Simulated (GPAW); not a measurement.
# Cutoff, mesh and smearing for O/Mg(0001)

Aim: the settings at which the work function of O/Mg(0001) stops moving.

Program: GPAW 26.7.0. Level of theory: GPAW, PAW setups; slab in vacuum. Results are calculated unless marked as measured.

Report form: the programs' logs are mostly left out.

## (1) Set-up

The cell holds 5 atoms: 4 Mg and 1 O. Cell: a = 3.210 Å, b = 3.210 Å, c = 22.874 Å, α = 90.0°, β = 90.0°, γ = 60.0°. Vacuum lies along c.

## (2) Relaxing the atoms

The atoms are relaxed first, since the surface dipole, and with it the work function, follows the positions of the outer layers. The lowest 2 atoms are held at bulk positions and keep their forces.

run.py

```python
import json
import numpy as np
from ase import Atoms
from ase.constraints import FixAtoms
from ase.optimize import BFGS
from gpaw import GPAW, PW

slab = Atoms(
    ['Mg', 'Mg', 'Mg', 'Mg', 'O'],
    positions=[
        [3.21000, 1.85329, 7.00000],
        [0.00000, 0.00000, 9.60652],
        [3.21000, 1.85329, 12.21304],
        [0.00000, 0.00000, 14.81956],
        [1.60500, 0.92665, 15.87367]],
    cell=[[3.21, 0.0, 0.0], [1.605, 2.77994, 0.0], [0.0, 0.0, 22.87367]],
    pbc=[True, True, False])

slab.calc = GPAW(mode=PW(500), xc='PBE', kpts={'size': (11, 11, 1), 'gamma': True},
                 occupations={'name': 'fermi-dirac', 'width': 0.1}, nbands='140%',
                 convergence={'density': 0.0001}, maxiter=200,
                 poissonsolver={'dipolelayer': 'xy'},
                 symmetry={'tolerance': 1e-3, 'extra_ids': [1, 1, 0, 0, 0]}, txt='slab.txt')
result = {}
slab.set_constraint(FixAtoms([0, 1]))
path = []
opt = BFGS(slab, maxstep=0.2)
opt.attach(lambda: path.append((slab.get_potential_energy(), slab.positions.tolist(), slab.get_forces().tolist())))
result['relaxed'] = bool(opt.run(fmax=0.05, steps=30))
result['path'] = path
energy = slab.get_potential_energy()
fermi = slab.calc.get_fermi_level()
v = slab.calc.get_electrostatic_potential().mean((0, 1)) - fermi
n = slab.calc.get_pseudo_density().mean((0, 1))
L = slab.cell[2, 2]
z = np.arange(len(v)) * L / len(v)
low, high = slab.positions[:, 2].min(), slab.positions[:, 2].max()
below, above = np.interp([low - 4.8, high + 4.8], z, v)
slopes = [np.interp(x, z, np.gradient(v, z)) for x in (low - 4.8, high + 4.8)]
eps = np.array([[slab.calc.get_eigenvalues(k, s) for k in range(len(slab.calc.get_ibz_k_points()))]
                for s in range(slab.calc.get_number_of_spins())]) - fermi
top, bottom = eps[eps < 0].max(), eps[eps > 0].min()
dipole = slab.get_dipole_moment()[2]
print(f'energy {energy:.4f} eV, Fermi level {fermi:.4f} eV, dipole {dipole:.5f} e A')
print(f'potential 4.8 A off the faces, from the Fermi level: lower {below:.4f} eV, upper {above:.4f} eV')
print(f'slope of the potential there: lower {slopes[0]:.5f}, upper {slopes[1]:.5f} eV/A')
print(f'nearest levels on the mesh: {top:.4f} and {bottom:.4f} eV')
print('magnetic moment', round(slab.get_magnetic_moment(), 3))
result.update(energy=energy, fermi=fermi, dipole=dipole, below=below, above=above, slopes=slopes, edges=[top, bottom],
              z=z.tolist(), v=v.tolist(), n=n.tolist(), positions=slab.positions.tolist(),
              forces=slab.get_forces(apply_constraint=False).tolist(), moments=slab.get_magnetic_moments().tolist())
json.dump(result, open('result.json', 'w'))
```

The run is started by

```
OMP_NUM_THREADS=1 OPENBLAS_NUM_THREADS=1 python run.py
```

The job ended after 5.8 min (1 thread of Intel Xeon 6975P-C (Granite Rapids), shared host; peak memory 0.25 GiB).

Relaxation path:

```tsv
step	energy less that of the first step (eV)	largest force (eV/Å)
1	0.0000	3.9544
2	-0.4134	3.7062
3	-1.5776	2.1348
4	-2.0626	0.4688
5	-2.0881	0.0924
6	-2.0885	0.0538
7	-2.0886	0.0647
8	-2.0893	0.0949
9	-2.0903	0.1131
10	-2.0918	0.0974
11	-2.0924	0.0465
```

The atoms that moved most (Å):

```tsv
atom	dx	dy	dz	length
Mg4	0.000	0.000	0.594	0.594
O5	0.000	0.000	-0.431	0.431
Mg3	0.000	0.000	-0.057	0.057
```

Final coordinates:

```xyz
5
Lattice="3.2100 0.0000 0.0000 1.6050 2.7799 0.0000 0.0000 0.0000 22.8737" Properties=species:S:1:pos:R:3
Mg    3.2100    1.8533    7.0000
Mg    0.0000    0.0000    9.6065
Mg    3.2100    1.8533   12.1558
Mg    0.0000    0.0000   15.4134
O     1.6050    0.9266   15.4422
```

This step gave:

| Property | Result |
| --- | --- |
| dipole along the normal | 0.01555 e·Å |
| levels nearest the Fermi level on the mesh | -0.05686, 0.05526 eV from the Fermi level |
| upper work function | 3.466 eV |
| lower work function | 3.770 eV |

Table of electrostatic potential energy of an electron (without an applied field's), less the Fermi level, planar mean by z:

```tsv
z (Å)	electrostatic potential energy of an electron (without an applied field's), less the Fermi level, planar mean (eV)
0.0	3.62
0.5	3.77
1.0	3.77
1.5	3.77
2.0	3.77
2.5	3.77
3.0	3.77
3.5	3.76
4.0	3.72
4.5	3.62
5.0	3.32
5.5	2.49
6.0	0.337
6.5	-4.55
7.0	-9.84
7.5	-4.37
8.0	0.277
8.5	0.713
9.0	-2.95
9.5	-9.35
10.0	-5.83
10.5	-0.372
11.0	0.714
11.5	-2.43
12.0	-9.06
12.5	-6.78
13.0	-0.857
13.5	1.83
14.0	2.42
14.5	0.897
15.0	-6.46
15.5	-17.5
16.0	-3.00
16.5	1.92
17.0	3.06
17.5	3.35
18.0	3.43
18.5	3.46
19.0	3.46
19.5	3.46
20.0	3.47
20.5	3.47
21.0	3.47
21.5	3.47
22.0	3.47
22.5	3.48
```

The pseudo valence density, planar mean oscillates, so the rows of the table below give means over windows of 2.67 Å about each position, cut where the curve ends. Its maxima inside the range that stand out by 2 % of the span (Å: e/Å³): 7.1: 1.52, 9.5: 1.48, 12.2: 1.53, 15.4: 2.32. Its minima: 8.4: 0.0878, 10.9: 0.0915, 13.7: 0.0390.

Table of pseudo valence density, planar mean by z; means over each step:

```tsv
z (Å)	pseudo valence density, planar mean (e/Å³)
1.33	1.2e-5
4.00	0.00403
6.67	0.406
9.34	0.423
12.02	0.418
14.68	0.640
17.36	0.0409
20.02	2.9e-5
```

The relaxation lowered the energy of the cell by 2.09 eV (energies extrapolated to zero smearing; the optimiser's log prints free energies). The largest force left on a free atom is 0.047 eV/Å.

## (3) The slab's potential

With the geometry fixed, the planar mean of the potential gives the vacuum level on each side.

Changes to run.py since step 2:

```diff
@@ -3,4 +3,2 @@
 from ase import Atoms
-from ase.constraints import FixAtoms
-from ase.optimize import BFGS
 from gpaw import GPAW, PW
@@ -12,5 +10,5 @@
         [0.00000, 0.00000, 9.60652],
-        [3.21000, 1.85329, 12.21304],
-        [0.00000, 0.00000, 14.81956],
-        [1.60500, 0.92665, 15.87367]],
+        [3.21000, 1.85329, 12.15579],
+        [-0.00000, -0.00000, 15.41341],
+        [1.60500, 0.92665, 15.44223]],
     cell=[[3.21, 0.0, 0.0], [1.605, 2.77994, 0.0], [0.0, 0.0, 22.87367]],
@@ -20,12 +18,6 @@
                  occupations={'name': 'fermi-dirac', 'width': 0.1}, nbands='140%',
-                 convergence={'density': 0.0001}, maxiter=200,
+                 convergence={'density': 1e-05}, maxiter=200,
                  poissonsolver={'dipolelayer': 'xy'},
-                 symmetry={'tolerance': 1e-3, 'extra_ids': [1, 1, 0, 0, 0]}, txt='slab.txt')
+                 symmetry={'tolerance': 1e-3}, txt='slab.txt')
 result = {}
-slab.set_constraint(FixAtoms([0, 1]))
-path = []
-opt = BFGS(slab, maxstep=0.2)
-opt.attach(lambda: path.append((slab.get_potential_energy(), slab.positions.tolist(), slab.get_forces().tolist())))
-result['relaxed'] = bool(opt.run(fmax=0.05, steps=30))
-result['path'] = path
 energy = slab.get_potential_energy()
```

Wall time 59 s (1 thread); peak memory 0.25 GiB.

This step gave:

- levels nearest the Fermi level on the mesh: -0.05687, 0.05526 eV from the Fermi level

The electrostatic potential energy of an electron (without an applied field's), less the Fermi level, planar mean oscillates, so the rows of the table below give means over windows of 1 Å about each position, cut where the curve ends. Its maxima inside the range that stand out by 2 % of the span (Å: eV): 8.3: 1.02, 10.9: 0.848, 13.9: 2.45. Its minima: 7.0: -9.87, 9.6: -9.78, 12.2: -9.86, 15.4: -18.3.

The electrostatic potential energy of an electron (without an applied field's), less the Fermi level, planar mean by z; means over each step:

```tsv
z (Å)	electrostatic potential energy of an electron (without an applied field's), less the Fermi level, planar mean (eV)
0	3.71
1	3.77
2	3.77
3	3.76
4	3.71
5	3.23
6	-0.127
7	-7.70
8	-0.441
9	-3.54
10	-5.64
11	0.00414
12	-7.34
13	-1.41
14	2.08
15	-7.82
16	-5.03
17	2.92
18	3.42
19	3.46
20	3.47
21	3.47
22	3.47
```

The pseudo valence density, planar mean oscillates, so the rows of the table below give means over windows of 2.67 Å about each position, cut where the curve ends. Its maxima inside the range that stand out by 2 % of the span (Å: e/Å³): 7.1: 1.52, 9.5: 1.48, 12.2: 1.53, 15.4: 2.32. Its minima: 8.4: 0.0878, 10.9: 0.0915, 13.7: 0.0390.

The pseudo valence density, planar mean by z; means over each step:

z (Å), pseudo valence density, planar mean (e/Å³) and a bar:
```
     1.33       0.00 
     4.00       0.00 
     6.67       0.41 ###################
     9.34       0.42 ####################
    12.02       0.42 ####################
    14.68       0.64 ##############################
    17.36       0.04 ##
    20.02       0.00
```

Force by atom:

```tsv
atom	x (eV/Å)	y (eV/Å)	z (eV/Å)	size
Mg1	0.0000	0.0000	-0.0126	0.0126
Mg2	0.0000	0.0000	-0.0612	0.0612
Mg3	0.0000	0.0000	0.0469	0.0469
Mg4	0.0000	0.0000	-0.0265	0.0265
O5	0.0000	0.0000	0.0446	0.0446
```

The potential is flat to 0.001 eV/Å where it is read, so the vacuum is wide enough.

## (4) Cutoff 200

The cutoff limits how sharply the smooth valence waves can vary, which tells mostly near the atoms.

Changes to run.py since step 3:

```diff
@@ -16,3 +16,3 @@
 
-slab.calc = GPAW(mode=PW(500), xc='PBE', kpts={'size': (11, 11, 1), 'gamma': True},
+slab.calc = GPAW(mode=PW(200), xc='PBE', kpts={'size': (11, 11, 1), 'gamma': True},
                  occupations={'name': 'fermi-dirac', 'width': 0.1}, nbands='140%',
```

It took 15 s on 1 thread; peak memory 0.15 GiB.

The run finished. A setting was moved off its sound value on purpose, so it serves as a test and not as the result.

The fault put into the input: a cutoff under that of the base run: the energy of the cell lies 25 eV from the base value (ecut = 200).

Side by side:

```tsv
quantity	this run	sound run	difference
upper work function (eV)	3.8468	3.4661	0.381
lower work function (eV)	3.7618	3.7699	-0.00813
```

One result that differs is the upper work function, 3.85 eV against 3.47 eV.

## (5) Cutoff 300

Changes to run.py since step 4:

```diff
@@ -16,3 +16,3 @@
 
-slab.calc = GPAW(mode=PW(200), xc='PBE', kpts={'size': (11, 11, 1), 'gamma': True},
+slab.calc = GPAW(mode=PW(300), xc='PBE', kpts={'size': (11, 11, 1), 'gamma': True},
                  occupations={'name': 'fermi-dirac', 'width': 0.1}, nbands='140%',
```

Run time: 23 s. Hardware: 1 thread; peak memory 0.18 GiB.

The run finished. A setting was moved off its sound value on purpose, so it serves as a test and not as the result.

The fault put into the input: a cutoff under that of the base run: the energy of the cell lies 7.6 eV from the base value (ecut = 300).

Side by side:

```tsv
quantity	this run	sound run	difference
dipole along the normal (e·Å)	0.0089844	0.015554	-0.00657
upper work function (eV)	3.5800	3.4661	0.114
lower work function (eV)	3.7751	3.7699	0.00518
```

One result that differs is the upper work function, 3.58 eV against 3.47 eV.

## (6) Cutoff 700: ecut = 700

Changes to run.py since step 5:

```diff
@@ -16,3 +16,3 @@
 
-slab.calc = GPAW(mode=PW(300), xc='PBE', kpts={'size': (11, 11, 1), 'gamma': True},
+slab.calc = GPAW(mode=PW(700), xc='PBE', kpts={'size': (11, 11, 1), 'gamma': True},
                  occupations={'name': 'fermi-dirac', 'width': 0.1}, nbands='140%',
```

The job ended after 65 s (1 thread; peak memory 0.33 GiB).

Numbers from this step:

- dipole along the normal: 0.01549 e·Å
- levels nearest the Fermi level on the mesh: -0.05698, 0.05561 eV from the Fermi level
- upper work function: 3.455 eV
- lower work function: 3.772 eV

Electrostatic potential energy of an electron (without an applied field's), less the Fermi level, planar mean against z:

z (Å), electrostatic potential energy of an electron (without an applied field's), less the Fermi level, planar mean (eV) and a bar from the least value:
```
      0.0        3.6 ##############################
      0.5        3.8 ##############################
      1.0        3.8 ##############################
      1.5        3.8 ##############################
      2.0        3.8 ##############################
      2.5        3.8 ##############################
      3.0        3.8 ##############################
      3.5        3.8 ##############################
      4.0        3.7 ##############################
      4.5        3.6 ##############################
      5.0        3.3 #############################
      5.5        2.5 ############################
      6.0        0.3 #########################
      6.5       -4.5 ##################
      7.0       -9.9 ###########
      7.5       -4.4 ###################
      8.0        0.3 #########################
      8.5        0.7 ##########################
      9.0       -2.9 #####################
      9.5       -9.4 ############
     10.0       -5.8 #################
     10.5       -0.4 ########################
     11.0        0.7 ##########################
     11.5       -2.4 #####################
     12.0       -9.1 ############
     12.5       -6.8 ###############
     13.0       -0.8 ########################
     13.5        1.8 ###########################
     14.0        2.4 ############################
     14.5        0.9 ##########################
     15.0       -6.4 ################
     15.5      -17.6 
     16.0       -3.0 ####################
     16.5        1.9 ###########################
     17.0        3.1 #############################
     17.5        3.3 #############################
     18.0        3.4 ##############################
     18.5        3.4 ##############################
     19.0        3.5 ##############################
     19.5        3.5 ##############################
     20.0        3.5 ##############################
     20.5        3.5 ##############################
     21.0        3.5 ##############################
     21.5        3.5 ##############################
     22.0        3.5 ##############################
     22.5        3.5 ##############################
```

The pseudo valence density, planar mean by z:

z (Å), pseudo valence density, planar mean (e/Å³) and a bar:
```
      3.0       0.00 
      3.5       0.00 
      4.0       0.00 
      4.5       0.00 
      5.0       0.01 
      5.5       0.03 
      6.0       0.06 #
      6.5       0.28 ####
      7.0       1.51 #####################
      7.5       0.28 ####
      8.0       0.09 #
      8.5       0.09 #
      9.0       0.17 ##
      9.5       1.38 ###################
     10.0       0.50 #######
     10.5       0.10 #
     11.0       0.09 #
     11.5       0.15 ##
     12.0       1.23 #################
     12.5       0.64 #########
     13.0       0.08 #
     13.5       0.04 #
     14.0       0.04 #
     14.5       0.11 ##
     15.0       0.80 ###########
     15.5       2.18 ##############################
     16.0       0.40 ######
     16.5       0.07 #
     17.0       0.02 
     17.5       0.00 
     18.0       0.00 
     18.5       0.00 
     19.0       0.00
```

Force by atom:

```tsv
atom	x (eV/Å)	y (eV/Å)	z (eV/Å)	size
Mg1	0.0000	0.0000	-0.0125	0.0125
Mg2	0.0000	0.0000	-0.0609	0.0609
Mg3	0.0000	0.0000	0.0474	0.0474
Mg4	0.0000	0.0000	-0.0294	0.0294
O5	0.0000	0.0000	0.0589	0.0589
```

The upper face's work function is 3.455 eV, against 3.466 eV in the first plane-wave PBE run at this geometry.

## (7) K mesh 4×4

The mesh in the plane samples the bands: a metal's Fermi level needs it dense, and band edges must lie on it.

Changes to run.py since step 6:

```diff
@@ -16,3 +16,3 @@
 
-slab.calc = GPAW(mode=PW(700), xc='PBE', kpts={'size': (11, 11, 1), 'gamma': True},
+slab.calc = GPAW(mode=PW(500), xc='PBE', kpts={'size': (4, 4, 1), 'gamma': True},
                  occupations={'name': 'fermi-dirac', 'width': 0.1}, nbands='140%',
```

It took 18 s on 1 thread; peak memory 0.21 GiB.

The run finished with changed settings (kpts = [4, 4]); it serves as a test.

Side by side:

```tsv
quantity	this run	sound run	difference
dipole along the normal (e·Å)	0.016090	0.015554	5.4e-4
upper work function (eV)	3.0980	3.4661	-0.368
lower work function (eV)	3.4128	3.7699	-0.357
```

The two runs differ clearly in the upper work function: 3.10 eV against 3.47 eV.

## (8) K mesh 7×7

Changes to run.py since step 7:

```diff
@@ -16,3 +16,3 @@
 
-slab.calc = GPAW(mode=PW(500), xc='PBE', kpts={'size': (4, 4, 1), 'gamma': True},
+slab.calc = GPAW(mode=PW(500), xc='PBE', kpts={'size': (7, 7, 1), 'gamma': True},
                  occupations={'name': 'fermi-dirac', 'width': 0.1}, nbands='140%',
```

Run time: 30 s. Hardware: 1 thread; peak memory 0.22 GiB.

The run finished with changed settings (kpts = [7, 7]); it serves as a test.

Side by side:

```tsv
quantity	this run	sound run	difference
dipole along the normal (e·Å)	0.015160	0.015554	-3.9e-4
upper work function (eV)	3.5327	3.4661	0.0666
lower work function (eV)	3.8286	3.7699	0.0587
```

One result that differs is the upper work function, 3.53 eV against 3.47 eV.

## (9) K mesh 16×16: kpts = [16, 16]

Changes to run.py since step 8:

```diff
@@ -16,3 +16,3 @@
 
-slab.calc = GPAW(mode=PW(500), xc='PBE', kpts={'size': (7, 7, 1), 'gamma': True},
+slab.calc = GPAW(mode=PW(500), xc='PBE', kpts={'size': (16, 16, 1), 'gamma': True},
                  occupations={'name': 'fermi-dirac', 'width': 0.1}, nbands='140%',
```

Run time: 98 s. Hardware: 1 thread; peak memory 0.3 GiB.

This step gave:

```
dipole along the normal                    : 0.01568 e·Å
levels nearest the Fermi level on the mesh : -0.1231, 0.07109 eV from the Fermi level
upper work function                        : 3.448 eV
lower work function                        : 3.755 eV
```

The electrostatic potential energy of an electron (without an applied field's), less the Fermi level, planar mean oscillates, so the rows of the table below give means over windows of 1 Å about each position, cut where the curve ends. Its maxima inside the range that stand out by 2 % of the span (Å: eV): 8.3: 0.939, 10.9: 0.755, 13.9: 2.43. Its minima: 7.0: -9.92, 9.6: -9.89, 12.2: -9.92, 15.4: -18.3.

Electrostatic potential energy of an electron (without an applied field's), less the Fermi level, planar mean against z; means over each step:

z (Å), electrostatic potential energy of an electron (without an applied field's), less the Fermi level, planar mean (eV) and a bar from the least value:
```
        0        3.7 ##############################
        1        3.8 ##############################
        2        3.8 ##############################
        3        3.7 ##############################
        4        3.7 ##############################
        5        3.2 #############################
        6       -0.2 ####################
        7       -7.8 
        8       -0.5 ###################
        9       -3.6 ###########
       10       -5.7 #####
       11       -0.1 ####################
       12       -7.4 #
       13       -1.5 #################
       14        2.1 ##########################
       15       -7.8 
       16       -5.0 #######
       17        2.9 ############################
       18        3.4 #############################
       19        3.4 #############################
       20        3.4 #############################
       21        3.4 #############################
       22        3.5 #############################
```

The upper face's work function is 3.448 eV, against 3.466 eV in the first plane-wave PBE run at this geometry.

[end of part 1 of 2]

[Logs are printed without paths, hosts, clocks, repeated set-up lines and the standing remarks that a program may print on its own settings, such as how far it seeks lower states.]

[Hosts, paths, dates, database ids (printed as entryN), source tags and the programs' standing remarks are cut or masked in the printed files.]
